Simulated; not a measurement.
# Stack of 1T-CoClBr under alpha-Ga2S3 ferroelectric layer, shifted by a third of the diagonal in a perpendicular field

Aim: how the stack of 1T-CoClBr under alpha-Ga2S3 ferroelectric layer, shifted by a third of the diagonal screens a field along its normal, and what the field does to its bands. A positive field points along +c.

Calculated with an electronic-structure code; plane-wave DFT, PBE-D3(BJ), built-in PAW.

**1. Set-up**

The cell holds 8 atoms: 1 Br, 1 Co, 1 Cl, 3 S and 2 Ga. Cell: a = 3.643 Å, b = 3.642 Å, c = 53.648 Å, α = 90.0°, β = 90.0°, γ = 120.0°. Regions: layer 1: 1T-CoClBr, 3 atoms (1 Br, 1 Co and 1 Cl); layer 2: alpha-Ga2S3 ferroelectric layer, 5 atoms (3 S and 2 Ga). Vacuum lies along c.

As a file:

```cif
data_structure
_symmetry_space_group_name_H-M 'P 1'
_symmetry_Int_Tables_number 1
_cell_length_a 3.6425
_cell_length_b 3.6425
_cell_length_c 53.6477
_cell_angle_alpha 90.000
_cell_angle_beta 90.000
_cell_angle_gamma 120.000
_cell_volume 616.43
loop_
_atom_site_label
_atom_site_type_symbol
_atom_site_fract_x
_atom_site_fract_y
_atom_site_fract_z
_atom_site_occupancy
Br1 Br 0.66667 0.33333 0.39424 1
Co2 Co 0.00000 0.00000 0.41659 1
Cl3 Cl 0.33333 0.66667 0.43326 1
S4 S 0.33333 0.66667 0.49011 1
Ga5 Ga 0.66667 0.33333 0.51113 1
S6 S 0.66667 0.33333 0.55344 1
Ga7 Ga 0.00000 0.00000 0.58246 1
S8 S 0.33333 0.66667 0.60576 1
```

**2. Relaxation**

The starting cell is a guess, so the in-plane lattice and the atoms are relaxed first, with the slab cut off from its images along the normal.

input.yaml

```yaml
crystal:
  lattice:
    - [3.6425, 0.0, 0.0]
    - [-1.82125, 3.1544975333, 0.0]
    - [0.0, 0.0, 53.6476624957]
  atoms:
    - { symbol: Br, position: [0.6666666667, 0.3333333333, 0.3942389848] }
    - { symbol: Co, position: [0.0, 0.0, 0.4165875787], spin: 3.0 }
    - { symbol: Cl, position: [0.3333333333, 0.6666666667, 0.4332598277] }
    - { symbol: S, position: [0.3333333333, 0.6666666667, 0.4901122581] }
    - { symbol: Ga, position: [0.6666666667, 0.3333333333, 0.5111291034] }
    - { symbol: S, position: [0.6666666667, 0.3333333333, 0.5534422237] }
    - { symbol: Ga, position: [0.0, 0.0, 0.5824608388] }
    - { symbol: S, position: [0.3333333333, 0.6666666667, 0.6057610152] }
  periodic: [true, true, false]
magnetization:
  spin_polarized: true
kpoints:
  mp_grid: { grid: [12, 12, 1] }
hamiltonian:
  xc: pbe
  dispersion: d3bj
scf:
  occupations: { method: fermi_dirac, width: 0.05 }
  convergence: { dr2_threshold: 1.0e-09 }
relax:
  f_tol: 0.004
  max_steps: 90
  cell: {}
output:
  write_potential: true
  write_density: true
  volumetric_format: npy
```

The run is started by

```
dft run input.yaml --threads 4 --pin off --max-ram 12288MiB --backend cpu --events-out ev --progress --plain --runs-dir out
```

Numbers of over 12 decimals in the logs are rounded to 6 here.

Output:

```text
Warning: relax.cell: scf.convergence.dr2_threshold = 1e-9 eV is looser than the 1.75545350354e-10 eV advised for a relaxation that steers and ends on the stress (1e-10 eV for each atom of the cell: 8, times the square of relax.cell.stress_2d_tol = 0.05 N/m over 21.3 Å (the atoms' height at the walk's start and 5 Å past either face), 2.342e-2 GPa, over a crystal's default 0.05). What an SCF threshold leaves in a stress goes as its square root, and in the free energy as the threshold itself, and one threshold admits the most on a small cell: [figures from the program's tests cut] Set scf.convergence.dr2_threshold to 1.75545350354e-10 eV or tighter. [rest of the remark cut]
Engine: dft, aarch64-unknown-linux-gnu
Pseudopotentials: kind: paw
Pseudopotential: Br, paw, valence charge 7, recommended cutoff 420 eV (normal), Br.paw
Pseudopotential: Co, paw, valence charge 17, recommended cutoff 420 eV (normal), Co.paw
Pseudopotential: Cl, paw, valence charge 7, recommended cutoff 420 eV (normal), Cl.paw
Pseudopotential: S, paw, valence charge 6, recommended cutoff 420 eV (normal), S.paw
Pseudopotential: Ga, paw, valence charge 13, recommended cutoff 420 eV (normal), Ga.paw
Functional definition: PBE
  parameter kappa = 0.804
  parameter beta = 0.066725
  exchange = pbe_x(kappa = kappa, mu = beta*pi^2/3)
  correlation = pbe_c(beta = beta)
Crystal: 8 atoms, lattice volume = 616.425 Å³
Basis set: ecut = 420 eV, 11879 PW (Γ), exchange–correlation on 50×50×720 points (8 copies of the dense FFT grid, shifted against one another)
Bands: 47, of which v1, the nominal top of the filled ones, is band 38 counted from 1 (37 counted from 0)
Symmetry: 6 space group operations
Space group: P3m1 (ITA 156), of the structure as read, at distance tolerance 8.5e-5 Å
Magnetic group: BNS 156.49 (UNI 1279), of the structure as read, at distance tolerance 8.5e-5 Å
k-points: 19 of 144 (time reversal used)
Non-local potential: Br, projectors of the file, l = 0: 2, l = 1: 2, l = 2: 2
Non-local potential: Co, projectors of the file, l = 0: 3, l = 1: 2, l = 2: 3, l = 3: 1
Non-local potential: Cl, projectors of the file, l = 0: 2, l = 1: 2, l = 2: 2
Non-local potential: S, projectors of the file, l = 0: 2, l = 1: 2, l = 2: 2
Non-local potential: Ga, projectors of the file, l = 0: 2, l = 1: 2, l = 2: 3, l = 3: 1
PAW form: soft (Blöchl's): semilocal exchange-correlation on the pseudo side does not see the compensation charge
PAW one-centre angular grid: Br, 110 points (default); XC on 64 Gauss nodes
PAW one-centre angular grid: Co, 590 points (default); XC on 64 Gauss nodes
PAW one-centre angular grid: Cl, 110 points (default); XC on 64 Gauss nodes
PAW one-centre angular grid: S, 110 points (default); XC on 64 Gauss nodes
PAW one-centre angular grid: Ga, 590 points (default); XC on 64 Gauss nodes
Initial density: superposition of atomic densities (neutral atoms: chi_scale 0, normalization atom)
Starting moments: Σ|m| = 3 μB on 1 of 8 sites
Initial wavefunctions: pseudopotential atomic-orbital guess
Functional: x = pbe(κ = 0.804, μ = 0.219515), c = pbe(β = 0.066725)
SCF iter   1: F=—  HF=-19265.856378 eV  |F-HF|=—  |Δ(HF+E_count)|=         —  Δρ=1.25e-2 (↑1.09e-2 ↓1.25e-2)  dr2=4.27e0  dr2_m=1.22e-1  M=3.001 μB ∫|m|=3.011 μB  β_m=0.30  ethr=3.10e-3  ⟨swp⟩=15.5  Hψ=12221  notcnv=0  defer=24
Mixer restart at iter 1: flushing history
preconditioner: auto → LDOS  [metal: Δε(μ)=0.034 eV  Ē_g=12.107 eV  σ=0.050 eV  W_gap=0.17  n_scr=32 (ndim 8)  ℏωp=12.2 eV  f_vac=0.719  D(μ)=4.33/eV (n_scr^D=18)]
spin=Collinear: LDOS preconditioning applied to the charge; magnetization (m = ρ↑ − ρ↓) channel mixes plain (no charge-response kernel on spin).
SCF iter   2: F=—  HF=-19265.670182 eV  |F-HF|=—  |Δ(HF+E_count)|=   1.86e-1  Δρ=8.13e-3 (↑7.36e-3 ↓8.13e-3)  dr2=2.59e0  dr2_m=9.73e-2  M=2.946 μB ∫|m|=2.958 μB  β_m=0.31  ethr=3.10e-3  ⟨swp⟩=4.7  Hψ=3740  notcnv=0  defer=92
SCF iter   3: F=—  HF=-19265.778753 eV  |F-HF|=—  |Δ(HF+E_count)|=   1.09e-1  Δρ=5.98e-3 (↑5.98e-3 ↓5.80e-3)  dr2=3.53e-1  dr2_m=5.70e-2  M=2.997 μB ∫|m|=3.009 μB  β_m=0.45  ethr=3.10e-3  ⟨swp⟩=2.8  Hψ=2419  notcnv=0  defer=124
SCF iter   4: F=—  HF=-19265.997797 eV  |F-HF|=—  |Δ(HF+E_count)|=   2.19e-1  Δρ=5.74e-3 (↑4.19e-3 ↓5.74e-3)  dr2=2.81e0  dr2_m=1.10e-1  M=2.808 μB ∫|m|=2.829 μB  β_m=0.72  ethr=4.71e-4  ⟨swp⟩=3.7  Hψ=3767  notcnv=0  defer=150  recentre
SCF iter   5: F=—  HF=-19266.070366 eV  |F-HF|=—  |Δ(HF+E_count)|=   7.26e-2  Δρ=4.61e-3 (↑2.56e-3 ↓4.61e-3)  dr2=1.25e0  dr2_m=6.23e-2  M=2.815 μB ∫|m|=2.837 μB  β_m=0.86  ethr=4.71e-4  ⟨swp⟩=2.7  Hψ=2264  notcnv=0  defer=165
SCF iter   6: F=—  HF=-19266.119907 eV  |F-HF|=—  |Δ(HF+E_count)|=   4.95e-2  Δρ=3.16e-3 (↑3.16e-3 ↓3.11e-3)  dr2=6.75e-2  dr2_m=4.86e-2  M=2.705 μB ∫|m|=2.734 μB  β_m=0.93  ethr=4.71e-4  ⟨swp⟩=3.2  Hψ=2718  notcnv=0  defer=162
SCF iter   7: F=—  HF=-19266.190105 eV  |F-HF|=—  |Δ(HF+E_count)|=         —  Δρ=9.44e-3 (↑7.62e-3 ↓9.44e-3)  dr2=1.63e-1  dr2_m=3.94e-1  M=2.106 μB ∫|m|=2.163 μB  β_m=0.93  ethr=9.00e-5  ⟨swp⟩=3.8  Hψ=3966  notcnv=0  defer=158
SCF iter   8: F=—  HF=-19266.234059 eV  |F-HF|=—  |Δ(HF+E_count)|=   4.40e-2  Δρ=3.74e-3 (↑3.09e-3 ↓3.74e-3)  dr2=3.46e-1  dr2_m=5.14e-2  M=1.961 μB ∫|m|=2.011 μB  β_m=0.97  ethr=9.00e-5  ⟨swp⟩=3.8  Hψ=3797  notcnv=0  defer=158
SCF iter   9: F=—  HF=-19266.312170 eV  |F-HF|=—  |Δ(HF+E_count)|=   7.81e-2  Δρ=5.55e-3 (↑3.57e-3 ↓5.55e-3)  dr2=4.53e-1  dr2_m=8.59e-2  M=1.789 μB ∫|m|=1.840 μB  β_m=0.76  ethr=9.00e-5  ⟨swp⟩=4.4  Hψ=4693  notcnv=0  defer=157
SCF iter  10: F=—  HF=-19266.232747 eV  |F-HF|=—  |Δ(HF+E_count)|=   7.94e-2  Δρ=4.92e-3 (↑2.61e-3 ↓4.92e-3)  dr2=3.08e-1  dr2_m=7.50e-2  M=1.662 μB ∫|m|=1.715 μB  β_m=0.61  ethr=9.00e-5  ⟨swp⟩=3.7  Hψ=3854  notcnv=0  defer=157
SCF iter  11: F=—  HF=-19266.242995 eV  |F-HF|=—  |Δ(HF+E_count)|=   1.02e-2  Δρ=5.25e-3 (↑5.03e-3 ↓5.25e-3)  dr2=1.70e-2  dr2_m=1.42e-1  M=1.325 μB ∫|m|=1.391 μB  β_m=0.15  ethr=9.00e-5  ⟨swp⟩=3.1  Hψ=3139  notcnv=0  defer=149
SCF iter  12: F=—  HF=-19266.245726 eV  |F-HF|=—  |Δ(HF+E_count)|=   2.73e-3  Δρ=5.95e-3 (↑5.12e-3 ↓5.95e-3)  dr2=3.03e-2  dr2_m=1.65e-1  M=1.139 μB ∫|m|=1.204 μB  β_m=0.11  ethr=2.27e-5  ⟨swp⟩=2.8  Hψ=3814  notcnv=0  defer=147
SCF iter  13: F=—  HF=-19266.243505 eV  |F-HF|=—  |Δ(HF+E_count)|=   2.22e-3  Δρ=3.35e-3 (↑3.35e-3 ↓2.28e-3)  dr2=4.68e-2  dr2_m=3.36e-2  M=1.034 μB ∫|m|=1.089 μB  β_m=0.53  ethr=2.27e-5  ⟨swp⟩=3.5  Hψ=4110  notcnv=0  defer=146
[...]
eigensolver tolerance schedule: the retry pair's looser diagonalisation over-reported the residual by 775.17 of it (diagonalisation noise at 0.28 of the residual, at the tolerance the schedule requests for it); recorded, not acted on — ethr = c·dr2/N_el stays at c = 1.0e-1
preconditioner: auto → Resta (q_TF=auto, 1.928 Å⁻¹)  ε∞=2.0  [insulator: Δε(μ)=0.171 eV  Ē_g=12.274 eV  σ=0.050 eV  W_gap=0.69  n_scr=32 (ndim 8)  ℏωp=12.4 eV  f_vac=0.707  D(μ)=0.86/eV (n_scr^D=8)  ε∞_Penn≈2.0  vacuum switching on, ρ_ref=1.1e-2 e/Å³]
spin=Collinear: Resta preconditioning applied to the charge; magnetization (m = ρ↑ − ρ↓) channel mixes plain (no charge-response kernel on spin).
SCF iter   2: F=—  HF=-19267.258107 eV  |F-HF|=—  |Δ(HF+E_count)|=   4.73e-5  Δρ=6.72e-6 (↑6.50e-6 ↓6.72e-6)  dr2=9.11e-7  dr2_m=8.06e-9  M=2.980 μB ∫|m|=3.020 μB  β_m=0.51  ethr=1.12e-9  ⟨swp⟩=4.6  Hψ=5676  notcnv=0
SCF iter   3: F=—  HF=-19267.258107 eV  |F-HF|=—  |Δ(HF+E_count)|=   2.16e-7  Δρ=9.03e-6 (↑4.84e-6 ↓9.03e-6)  dr2=8.13e-6  dr2_m=4.27e-8  M=2.980 μB ∫|m|=3.020 μB  β_m=0.38  ethr=1.12e-9  ⟨swp⟩=2.0  Hψ=3192  notcnv=0  recentre
SCF iter   4: F=—  HF=-19267.258107 eV  |F-HF|=—  |Δ(HF+E_count)|=   2.02e-7  Δρ=3.40e-6 (↑2.07e-6 ↓3.40e-6)  dr2=2.45e-6  dr2_m=1.37e-8  M=2.980 μB ∫|m|=3.020 μB  β_m=0.30  ethr=1.12e-9  ⟨swp⟩=3.4  Hψ=2898  notcnv=0
SCF iter   5: F=—  HF=-19267.258107 eV  |F-HF|=—  |Δ(HF+E_count)|=   8.20e-8  Δρ=7.31e-7 (↑5.68e-7 ↓7.31e-7)  dr2=1.29e-8  dr2_m=2.19e-10  M=2.980 μB ∫|m|=3.020 μB  β_m=0.40  ethr=1.12e-9  ⟨swp⟩=1.6  Hψ=2050  notcnv=0
SCF iter   6: F=—  HF=-19267.258107 eV  |F-HF|=—  |Δ(HF+E_count)|=   2.77e-9  Δρ=3.03e-7 (↑3.03e-7 ↓2.68e-7)  dr2=1.19e-9  dr2_m=3.17e-11  M=2.980 μB ∫|m|=3.020 μB  β_m=0.43  ethr=1.72e-11  ⟨swp⟩=3.1  Hψ=3841  notcnv=0
SCF iter   7: F=—  HF=-19267.258107 eV  |F-HF|=—  |Δ(HF+E_count)|=  2.22e-10  Δρ=9.77e-8 (↑9.77e-8 ↓9.44e-8)  dr2=8.00e-11  dr2_m=1.30e-11  M=2.980 μB ∫|m|=3.020 μB  β_m=0.54  ethr=1.58e-12  ⟨swp⟩=2.6  Hψ=3347  notcnv=0
SCF iter   8: F=-19267.258107 eV  HF=-19267.258107 eV  |F-HF|=7.79e-10  |Δ(HF+E_count)|=  1.78e-10  Δρ=1.39e-7 (↑2.70e-8 ↓1.39e-7)  dr2=3.90e-10  dr2_m=3.04e-11  M=2.980 μB ∫|m|=3.020 μB  ethr=1.00e-12  ⟨swp⟩=12.9  Hψ=13128  notcnv=0
WARN: dispersion: an atom stands within reach of a switch of its C6 between two reference coordination numbers of its element: through that C6 alone, e_disp changes by 0.025 eV or more while the distances to its neighbours run over a stretch of 0.05 Å that contains this geometry (sites counted from 0 in the run's list of atoms or, in a supercell that it derives, in that cell's: here a list of 8) — site 1 (Co): coordination number 5.117 (about 4.81 to 5.43 with every neighbour 0.05 Å farther or nearer), switch near 5.352 between the references 2.926 (weight 1.00) and 7.779 (weight 0.00), e_disp changing by some 0.04 eV. [rest of the remark cut]
SCF 11 converged in 8 iterations: F = -19267.258107 eV  dr2 = 3.90e-10
relax step  11: F+E_penalty+E_count = -19267.25810676 eV  Δ(F+E_penalty+E_count) = +9.270e-4 eV  max|allowed force component| = 6.343e-4 eV/Å  Δτ_max = 0.0000 Å  P = +0.009 N/m  Ω = 601.974 Å³  fix = [c, alpha, beta]  reactions: c +0.000 N/m  stress off target by 8.61e-3 N/m on what of the cell is left free  SCF on the basis re-selected at this cell (its energy is not comparable with the rows above)  (8 SCF iters)
basis re-selected at this cell: Δ(F+E_penalty+E_count) = +9.270e-4 eV, ΔP = +0.007 N/m vs the last step (what re-selecting the basis moved, of the pressure what is left beyond the Pulay correction that the steps carried, after the strain that the cell walked since its last selection, with what the two solves' SCF thresholds leave and, on support functions, any second-order correction that the steps lacked; it is no m [...]
WARN: The output density's exchange-correlation potential varies sharply where the density is thin. Do not read a vacuum level from v_tot or v_xc, or from such a field of the output density. On a cell that repeats whose density bears no net charge and no dipole along the vacuum's axis use v_es (v_loc + v_h of the components); under efield.dipole_correction with no amplitude use v_es + v_field, which holds any externa [...]
SCF converged after 8 iterations
Magnetization: 2.9802 μB (38.9901 up, 36.0099 down)
Absolute magnetization: 3.0191 μB (∫|ρ↑−ρ↓|, with the PAW one-centre terms)
Spin contamination: 0.0151 ħ² per cell (⟨S²⟩ above its minimum at these occupations)
Per-site moments (μB) at R_I (Å): [(0.190369, 1.055058), (2.457717, 1.006589), (0.161495, 1.006589), (0.00123378, 0.961325), (0.00011049, 0.910593), (0.000341084, 0.910593), (1.7348460335258635e-5, 0.980364), (0.000179424, 0.980364)]
Free energy (F): -19267.258107 eV
Harris-Foulkes:  -19267.258107 eV  (|F-HF|=7.79e-10)
Internal energy: -19267.248865 eV  (E = F + TS)
E sigma→0 (E₀):  -19267.253486 eV
Entropy (-TS):   -0.009242 eV (-1.155 meV/atom)
Fermi energy:    -6.184584 eV
--- Per-component energies (eV) ---
  E_band       = -1542.725218
  E_kinetic    = 1289.289434
  E_local      = -394517.673854  (includes V_loc(G=0)·N_el)
  E_nonlocal   = 1505.608571
  E_hartree    = 196166.762111
  E_xc         = -953.897298
  E_vxc        = -801.049301  (∫ρ·V_xc dr)
  E_paw        = -10211.330923  (= ΣΔE_a)
  E_vpaw       = -1352.426943  (= ΣTr[D̂ρ^β])
  E_aug_tail   = -0.000046  (compensation charges beyond the density's cutoff)
  E_ewald      = 187455.927510
  E_disp       = -1.934371  (pairwise vdW)
  E_smearing   = -0.009242  (= −TS)
  E_closure    = -0.000000  (closes the sum)
  Σ components = -19267.258107   (vs F -19267.258107, Δ=0.00e0)
--- Forces (eV/Å), atoms counted from 1 ---
  atom   1  Br     0.00000000    -0.00000000     0.00004087
  atom   2  Co     0.00000000    -0.00000000     0.00046087
  atom   3  Cl     0.00000000     0.00000000    -0.00048004
  atom   4  S     -0.00000000    -0.00000000     0.00002903
  atom   5  Ga     0.00000000     0.00000000     0.00063397
  atom   6  S      0.00000000    -0.00000000    -0.00013807
  atom   7  Ga     0.00000000     0.00000000     0.00000795
  atom   8  S      0.00000000     0.00000000    -0.00055703
  max |Σ_I F_I| component: 2.45e-6 eV/Å
--- 2D stress c σ (N/m, compression-positive) ---
        0.008611       0.000000       0.000000
       -0.000000       0.008611      -0.000000
        0.000000      -0.000000       0.000000
  P = ½ c Tr σ = 0.0086 N/m
--- Band table (eV; the first three rows and the last of 38) ---
  k-point 0 ↑: bands = [... 34 lower, -6.5887, -6.5060, -6.5060, -6.4743, -6.4743, -4.4256, -3.1437, -2.3610, ... 5 higher]
  k-point 1 ↑: bands = [... 34 lower, -6.8874, -6.7480, -6.6481, -6.5567, -6.3228, -4.0405, -2.8364, -2.1109, ... 5 higher]
  k-point 2 ↑: bands = [... 34 lower, -7.3113, -7.2019, -7.0707, -6.6629, -6.2811, -3.5563, -2.7317, -1.9040, ... 5 higher]
  k-point 18 ↓: bands = [... 34 lower, -6.5174, -6.4317, -6.1095, -4.9866, -4.8027, -3.7357, -2.9533, -1.5239, ... 5 higher]
  the weakly bound empty levels are not read free of the cell's end (no_gap_told)
--- Relaxed structure (10 steps of the walk, 10 accepted, 1 SCFs on fresh bases) ---
  F+E_penalty+E_count = -19267.25810676 eV   max|allowed force component| = 6.343e-4 eV/Å   (the final SCF, on the basis selected at the relaxed cell)
  cell:  # Å, volume = 601.9737 Å³
    - [3.599548, 3.179051744593082e-18, 0]
    - [-1.799774, 3.117300, 0]
    - [0, 0, 53.6476624957]
  atoms:
    - { symbol: Br, position: [0.666667, 0.333333, 0.378952] }
    - { symbol: Co, position: [-2.39517316337835e-17, 0, 0.406744] }
    - { symbol: Cl, position: [0.333333, 0.666667, 0.430584] }
    - { symbol: S, position: [0.333333, 0.666667, 0.498003] }
    - { symbol: Ga, position: [0.666667, 0.333333, 0.517662] }
    - { symbol: S, position: [0.666667, 0.333333, 0.558810] }
    - { symbol: Ga, position: [1.1949973368218963e-17, 0, 0.587372] }
    - { symbol: S, position: [0.333333, 0.666667, 0.608865] }
```

The job ended after 11 min (4 threads of Arm Neoverse V2, shared host; peak memory 2.7 GiB).

Relaxation path:

| step | energy less that of the first step (eV) | largest force component (eV/Å) | volume (Å³) |
| --- | --- | --- | --- |
| 1 | 0.0000 | 1.6537 | 616.43 |
| 2 | -0.5052 | 0.4641 | 608.91 |
| 3 | -0.7772 | 1.0984 | 598.68 |
| 4 | -0.9429 | 0.4461 | 592.09 |
| 5 | -0.9952 | 0.1466 | 600.78 |
| 6 | -1.0002 | 0.0325 | 602.58 |
| 7 | -1.0007 | 0.0120 | 602.62 |
| 8 | -1.0008 | 0.0079 | 602.27 |
| 9 | -1.0008 | 0.0049 | 602.04 |
| 10 | -1.0008 | 0.0006 | 601.97 |
| 11* | -0.9999 | 0.0006 | 601.97 |

Relaxation steps marked * repeat the geometry before them on a plane-wave basis chosen anew for their cell, so energy and pressure can jump there.

The run keeps the 6 symmetry operations that it works with, so distortions that break them were not tested.

| cell as run | before | after | change |
| --- | --- | --- | --- |
| a (Å) | 3.643 | 3.600 | -1.2 % |
| b (Å) | 3.642 | 3.600 | -1.2 % |

The atoms that moved most (Å, along periodic axes as changes of fractional coordinates times the final cell, across vacuum about the mean position):

| atom | dx | dy | dz | length |
| --- | --- | --- | --- | --- |
| Br1 | 0.000 | 0.000 | -0.820 | 0.820 |
| Co2 | 0.000 | 0.000 | -0.528 | 0.528 |
| S4 | 0.000 | 0.000 | 0.423 | 0.423 |
| Ga5 | 0.000 | 0.000 | 0.350 | 0.350 |
| S6 | 0.000 | 0.000 | 0.288 | 0.288 |
| Ga7 | 0.000 | 0.000 | 0.263 | 0.263 |
| S8 | 0.000 | 0.000 | 0.167 | 0.167 |
| Cl3 | 0.000 | 0.000 | -0.144 | 0.144 |

Final coordinates:

```cif
data_structure
_symmetry_space_group_name_H-M 'P 1'
_symmetry_Int_Tables_number 1
_cell_length_a 3.5995
_cell_length_b 3.5995
_cell_length_c 53.6477
_cell_angle_alpha 90.000
_cell_angle_beta 90.000
_cell_angle_gamma 120.000
_cell_volume 601.97
loop_
_atom_site_label
_atom_site_type_symbol
_atom_site_fract_x
_atom_site_fract_y
_atom_site_fract_z
_atom_site_occupancy
Br1 Br 0.66667 0.33333 0.37895 1
Co2 Co 0.00000 0.00000 0.40674 1
Cl3 Cl 0.33333 0.66667 0.43058 1
S4 S 0.33333 0.66667 0.49800 1
Ga5 Ga 0.66667 0.33333 0.51766 1
S6 S 0.66667 0.33333 0.55881 1
Ga7 Ga 0.00000 0.00000 0.58737 1
S8 S 0.33333 0.66667 0.60886 1
```

Numbers from this step:

```
energy at zero smearing : -19267.2535 eV
total moment            : 2.980 μB
site moments            : 0.1904, 2.458, 0.1615, 0.001234, 1.10e-4, 3.41e-4, 1.73e-5, 1.79e-4 μB
```

Site moment by atom:

| atom | site moment (μB) |
| --- | --- |
| Br1 | 0.19 |
| Co2 | 2.46 |
| Cl3 | 0.16 |
| S4 | 0.00 |
| Ga5 | 0.00 |
| S6 | 0.00 |
| Ga7 | 0.00 |
| S8 | 0.00 |

The lattice constant a goes from 3.643 to 3.600 Å.

[end of part 1 of 4]

[Logs are printed without paths, hosts, clocks, repeated set-up lines and the standing remarks that a program may print on its own settings, such as how far it seeks lower states.]

[Hosts, paths, dates, database ids (printed as entryN), source tags and the programs' standing remarks are cut or masked in the printed files.]

[Maps of the electrostatic potential energy from the program leave out the sawtooth potential of an applied field or a dipole correction, so their vacuum need not be flat; planar profiles and work functions include it.]
